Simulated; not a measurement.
# Quasiparticle gap of MgI2/MgI2 (1T bilayer), part 2 of 2

Aim: the quasiparticle gap of MgI2/MgI2 (1T bilayer), starting from PBE.

PBE, then G0W0 on it, plane waves, PAW. Known limits of the many-body steps: not at the basis limit; coarse mesh for a sheet; no spin-orbit coupling.

So far. Step 3 (Bands along the symmetry lines): The gap is indirect, with the least direct gap 0.41 eV higher.

### Step 4. The quasiparticle correction

G0W0 replaces the xc potential by the self-energy, built once from these orbitals. Only a window of levels is corrected, while the sums run over the empty bands that the input names.

This step: G0W0 on PBE, plane waves, PAW.

The input, input.yaml:

```yaml
crystal:
  lattice:
    - [4.1287612914, 0.0, 0.0]
    - [-2.0643806457, 3.5756121646, 0.0]
    - [0.0, 0.0, 43.6]
  atoms:
    - { symbol: Mg, position: [0.0, 0.0, 0.4214988166] }
    - { symbol: I, position: [0.3333333333, 0.6666666667, 0.4599594424] }
    - { symbol: I, position: [0.6666666667, 0.3333333333, 0.382969113] }
    - { symbol: Mg, position: [0.6666666667, 0.3333333333, 0.5784963122] }
    - { symbol: I, position: [0.3333333333, 0.6666666667, 0.617030887] }
    - { symbol: I, position: [0.0, 0.0, 0.5400439297] }
  periodic: [true, true, false]
kpoints:
  mp_grid: { grid: [3, 3, 1] }
hamiltonian:
  xc: pbe
scf:
  occupations: { method: fixed }
  convergence: { dr2_threshold: 1.0e-10 }
gw:
  n_empty_bands: 949
  ecut_chi: 75.0
  qp_bands: [v2, c2]
  qp_kpoints: band_edges
  screening: { model: contour_deformation }
```

Run with:

```sh
$ dft run input.yaml --threads 4 --pin off --max-ram 17510MiB --backend cpu --events-out ev --progress --plain --runs-dir out
```

Numbers of over 12 decimals in the logs are rounded to 6 here.

Log:

```text
[...]
Crystal: 6 atoms, lattice volume = 643.660 Å³
Basis set: ecut = 420 eV, 12409 PW (Γ)
Bands: 53, of which v1, the nominal top of the filled ones, is band 44 counted from 1 (43 counted from 0)
Symmetry: 6 space group operations
[...]
k-points: 3 of 9 (time reversal used)
[...]
SCF iter   1: F=—  HF=-33905.285525 eV  |F-HF|=—  |Δ(HF+E_count)|=         —  Δρ=5.60e-4  dr2=5.11e-3  ethr=1.77e-3  ⟨swp⟩=8.7  Hψ=679  notcnv=0  defer=20
[...]
SCF iter  11: F=-33905.282277 eV  HF=-33905.282277 eV  |F-HF|=3.64e-10  |Δ(HF+E_count)|=  6.69e-10  Δρ=2.50e-8  dr2=5.05e-12  ethr=1.00e-12  ⟨swp⟩=45.7  Hψ=1255  notcnv=0
SCF 1 converged in 11 iterations: F = -33905.282277 eV  dr2 = 5.05e-12
[...]
G₀W₀ screening: q 1/3
[... further progress lines ...]
[...]
SCF converged after 11 iterations
Free energy (F): -33905.282277 eV
[...]
Internal energy: -33905.282277 eV  (E = F + TS)
E sigma→0 (E₀):  -33905.282277 eV
Fermi energy:    -6.294253 eV
[...]
--- Band table (eV) ---
  k-point 0: bands = [... 40 lower, -6.3486, -6.3486, -6.2943, -6.2943, -2.3511, -1.8631 (-1.8631°), -1.4074 (-1.4074°), -1.3439 (-1.3439°), ... 5 higher]
  k-point 1: bands = [... 40 lower, -7.0504, -6.7688, -6.7286, -6.6126, -2.3106, -2.1901, -0.9642, -0.7440, ... 5 higher]
  k-point 2: bands = [... 40 lower, -7.3210, -7.1424, -7.1329, -6.9626, -1.9587, -1.9035, -0.2476, 0.0283, ... 5 higher]
  ° read free of the cell's end (the report's vacuum.weakly_bound_levels)
--- G₀W₀: contour deformation, 6 samples at zero and on the imaginary axis and 1 off it, 9 q-points, 949 empty bands' worth ---
  eigenvalues of the whole cell's RPA ε∞ on this k-mesh (on a slab, of 1 + 4πα/V) = 1.2286, 2.3194, 2.3194; static W/v taken at q = 0 is 0.515974
  gw.qp_kpoints: band_edges: 3 of 3 stored k-points solved, in 1 pass; an edge of the gap read off the rows below is read off those points alone
    ik  band        ε_KS         Σx   Σc(E_QP)       V_xc       Z   E_QP_lin       E_QP  E_QP is
     0    43     -6.2943   -17.9449     1.7681   -15.0787  0.7866    -7.4111    -7.3923  root
     0    44     -6.2943   -17.9449     1.7681   -15.0787  0.7866    -7.4111    -7.3923  root
     0    45     -2.3511    -6.7902    -3.4087   -10.8558  0.8177    -1.6888    -1.6943  root
     0    46     -1.8631    -6.7380    -3.4530   -10.9549  0.8136    -1.0910    -1.0993  root
     1    43     -6.7286   -17.5249     1.8436   -14.5343  0.7828    -7.8978    -7.8755  root
     1    44     -6.6126   -17.6281     1.8106   -14.7039  0.7846    -7.7463    -7.7262  root
     1    45     -2.3106    -6.4259    -3.4771   -10.5927  0.8061    -1.6146    -1.6209  root
     1    46     -2.1901    -6.3068    -3.5081   -10.5162  0.8055    -1.4822    -1.4889  root
     2    43     -7.1329   -16.9568     1.8604   -13.9760  0.7822    -8.2743    -8.2532  root
     2    44     -6.9626   -17.1378     1.8057   -14.2231  0.7836    -8.0920    -8.0715  root
     2    45     -1.9587    -6.7923    -3.4126   -10.8967  0.8053    -1.2605    -1.2669  root
     2    46     -1.9035    -7.0071    -3.4365   -11.1626  0.8041    -1.1775    -1.1845  root
```

It took 12 min on 4 threads of Arm Neoverse V1, shared host; peak memory 13 GiB; 47 min of CPU time.

Numbers from this step:

* bands summed: 993
* plane waves in the screening matrix: 895
* q-points in the mesh: 9
* G0W0 gap on the mesh: 5.698 eV
* k of the valence top: 0, 0, 0
* k of the conduction bottom: 0, 0, 0
* starting gap on the mesh: 3.943 eV
* Z at the valence top: 0.7866
* Z at the conduction bottom: 0.8177
* least direct G0W0 gap on the computed points: 5.698 eV

The gap on the mesh goes from 3.94 eV to 5.70 eV, a correction of +1.75 eV. Between the two edge states, bare exchange in place of the xc potential would open the gap by 6.93 eV, and correlation takes back 5.18 eV. The start differs from the 3.54 eV found before because this mesh misses an edge.

Limits: finite bands, cutoff and mesh; coarse mesh for a sheet; no spin-orbit coupling. v1 is the top filled band, c1 the lowest empty one. The levels before and after the correction (eV, zero at the valence-band top of each column):

```csv
,conduction bottom,valence top
Kohn-Sham,3.94,0.00
G0W0,5.70,0.00
```

```csv
,level,occupation,energy (eV)
Kohn-Sham,Γ v2-v1,2,0.000
Kohn-Sham,Γ c1,0,3.943
Kohn-Sham,Γ c2,0,4.431
G0W0,Γ v2-v1,2,0.000
G0W0,Γ c1,0,5.698
G0W0,Γ c2,0,6.293
```

How the two edges are built up, in eV (the quasiparticle level is the starting level plus Σx plus Σc less Vxc):

```csv
run,edge,start,Σx,Σc,Vxc,Z,QP
G0W0,valence top,-6.29,-17.94,1.77,-15.08,0.79,-7.39
G0W0,conduction bottom,-2.35,-6.79,-3.41,-10.86,0.82,-1.69
```

### Step 5. What spin-orbit coupling does to the gap

Spin-orbit coupling can split or shift the edges; a non-collinear run measures by how much.

This step: DFT, PBE with spin-orbit coupling, plane waves, PAW.

input.yaml, the sections that differ from step 4:

```yaml
kpoints:
  mp_grid: { grid: [6, 6, 1] }
  band_path:
    path: [[0.0, 0.0, 0.0], [0.5, 0.0, 0.0], [0.3333333333, 0.3333333333, 0.0]]
    npoints: 1
scf:
  occupations: { method: fixed }
  n_extra_bands: 12
magnetization:
  noncollinear: true
  spin_orbit: true
output:
  eigenvalues: true
  forces: true
  stress: true
  write_density: true
  write_potential: true
  elf: true
  volumetric_format: npy
# crystal, hamiltonian: as in step 4
# gw: removed
```

Log:

```text
[...]
non-collinear run that drives no moment, with spin-orbit: no starting moment large enough to seed its density (crystal.atoms[].spin), no starting occupations that ask for one, no magnetisation constraint and no magnetic field, so the semilocal B_xc is pinned to zero
Crystal: 6 atoms, lattice volume = 643.660 Å³
Basis set: ecut = 420 eV, 12409 PW (Γ), exchange–correlation on 60×60×600 points (8 copies of the dense FFT grid, shifted against one another)
Bands: 100, of which v1, the nominal top of the filled ones, is band 88 counted from 1 (87 counted from 0)
Symmetry: 6 space group operations + 6 with time reversal
[...]
k-points: 7 of 36 (time reversal used)
Projection manifold: j_resolved (fully-relativistic pseudo-atomic orbitals)
[...]
SCF iter   1: F=—  HF=-33918.050583 eV  |F-HF|=—  |Δ(HF+E_count)|=         —  Δρ=9.38e-3  dr2=1.06e0  dr2_m=0.00e0 (ungated)  ethr=1.23e-3  |M|=0.00e0 ∫|m|=0.00e0 μB  |m|>n=0.0e0 m-floor=0.0e0 τ_xc=0.0e0  β_m=0.30  ⟨swp⟩=2.0  Hψ=3897  notcnv=0  defer=56
[...]
spin=Noncollinear: Resta preconditioning applied to the charge; magnetization (m_x, m_y, m_z) channels mix plain (no charge-response kernel on spin).
SCF iter   2: F=—  HF=-33917.851684 eV  |F-HF|=—  |Δ(HF+E_count)|=   1.99e-1  Δρ=6.38e-3  dr2=4.10e-1  dr2_m=0.00e0 (ungated)  ethr=1.20e-3  |M|=0.00e0 ∫|m|=0.00e0 μB  |m|>n=0.0e0 m-floor=0.0e0 τ_xc=0.0e0  β_m=0.54  ⟨swp⟩=3.3  Hψ=728  notcnv=0  defer=56
[...]
site 1: m = (+0.0000, +0.0000, +0.0000) μB, |m| = 0.0000 μB  (R = 1.20 Å)
  site 2: m = (+0.0000, +0.0000, +0.0000) μB, |m| = 0.0000 μB  (R = 1.20 Å)
  site 3: m = (+0.0000, +0.0000, +0.0000) μB, |m| = 0.0000 μB  (R = 1.20 Å)
  site 4: m = (+0.0000, +0.0000, +0.0000) μB, |m| = 0.0000 μB  (R = 1.20 Å)
  site 5: m = (+0.0000, +0.0000, +0.0000) μB, |m| = 0.0000 μB  (R = 1.20 Å)
Free energy (F): -33917.787065 eV
[...]
Internal energy: -33917.787065 eV  (E = F + TS)
E sigma→0 (E₀):  -33917.787065 eV
Fermi energy:    -5.960488 eV
[...]
--- Forces (eV/Å), atoms counted from 1 ---
  atom   1  Mg     0.00000000     0.00000000    -0.02640333
  atom   2  I      0.00000000     0.00000000     0.00491482
  atom   3  I      0.00000000     0.00000000    -0.11405067
  atom   4  Mg     0.00000000     0.00000000     0.02627414
  atom   5  I      0.00000000     0.00000000     0.11418251
  atom   6  I      0.00000000     0.00000000    -0.00491981
  max |Σ_I F_I| component: 2.33e-6 eV/Å
--- 2D stress c σ (N/m, compression-positive) ---
        2.039309       0.000000       0.000000
        0.000000       2.039309       0.000000
        0.000000       0.000000       0.000000
  P = ½ c Tr σ = 2.0393 N/m
--- Band table (eV; the first three rows and the last of 7) ---
  k-point 0: bands = [... 84 lower, -6.0173, -6.0173, -5.9605, -5.9605, -2.3583, -2.3583, -1.8694 (-1.8694°), -1.8694 (-1.8694°), ... 8 higher]
  k-point 1: bands = [... 84 lower, -6.3280, -6.3147, -6.1640, -6.1582, -1.6204 (-1.6204°), -1.6154 (-1.6154°), -1.4999 (-1.4999°), -1.4954 (-1.4954°), ... 8 higher]
  k-point 2: bands = [... 84 lower, -6.5727, -6.5603, -6.3958, -6.3911, -2.3193, -2.3079, -2.2006, -2.1878, ... 8 higher]
  k-point 6: bands = [... 84 lower, -7.0504, -7.0267, -6.9576, -6.9091, -1.9739, -1.9734, -1.9142, -1.9037, ... 8 higher]
  ° read free of the cell's end (the report's vacuum.weakly_bound_levels)
[key lines of the parts left out:]
SCF converged after 9 iterations
Magnetization: |M| = 0.0000 μB,  M = (+0.0000, +0.0000, +0.0000) μB
```

Run time: 95 s. Hardware: 4 threads; peak memory 4.1 GiB.

This step gave:

| Item | Value |
| --- | --- |
| gap | 3.189 eV |
| valence top at | Γ |
| conduction bottom at | M |
| least direct gap | 3.602 eV |
| cell height | 43.6 Å |
| thickness between outer atoms | 10.21 Å |
| ionisation potential (top face) | 5.964 eV |
| electron affinity (top face) | 2.774 eV |

The gap stands −0.36 eV against PBE.

With spin-orbit coupling the PBE gap goes from 3.545 eV to 3.189 eV, a change of −0.356 eV, read at the same corners and edge points and on the mesh. Added to the G0W0 gap, 5.698 eV, it gives 5.342 eV.

### Step 6. Summary of results

| Property | Result |
| --- | --- |
| PBE gap | 3.54 eV, indirect |
| G0W0 gap on the mesh | 5.70 eV, from k = Γ to k = Γ |
| with the spin-orbit change | 5.34 eV |
| GW settings | 3×3×1 mesh, 949 empty bands, screening to 75 eV |
| known limits | not at the basis limit; coarse mesh for a sheet |

What this shows: The starting gap on the GW mesh lies 0.40 eV above that of the first step, which used other files or more points, so the gap over the zone is lower by roughly that much. The correction moves the gap on the mesh from 3.94 eV to 5.70 eV (+1.75 eV): the valence edge shifts by −1.10 eV and the conduction edge by +0.66 eV on the run's own scale; in a sheet such absolute shifts are far from their band limit. Z is 0.79 and 0.82 at the edges, as usual for well-defined quasiparticles. The GW step took 12 min, about 33 times the 22 s of the PBE step. The run is at finite bands, cutoff and mesh; with a second rung (427 bands and 41 eV gave 5.51 eV, 993 bands and 75 eV 5.70 eV), a line in one over the bands estimates the limit at 5.84 eV on this mesh. The mesh in the plane is coarse for a sheet; gap and any exciton binding can still move on denser ones.

[Paths, hosts, dates, memory and timing lines, banners, echoed tables and standing remarks are left out of the program output.]

[Logs are printed without paths, hosts, clocks, repeated set-up lines and the standing remarks that a program may print on its own settings, such as how far it seeks lower states.]

[Runs of the session that timed out or met a known fault of the program may be left out.]

[Cells called generated may have been cut or substituted from an entry of the Crystallography Open Database or the Materials Project.]

[Hosts, paths, dates, database ids (printed as entryN), source tags and the programs' standing remarks are cut or masked in the printed files.]
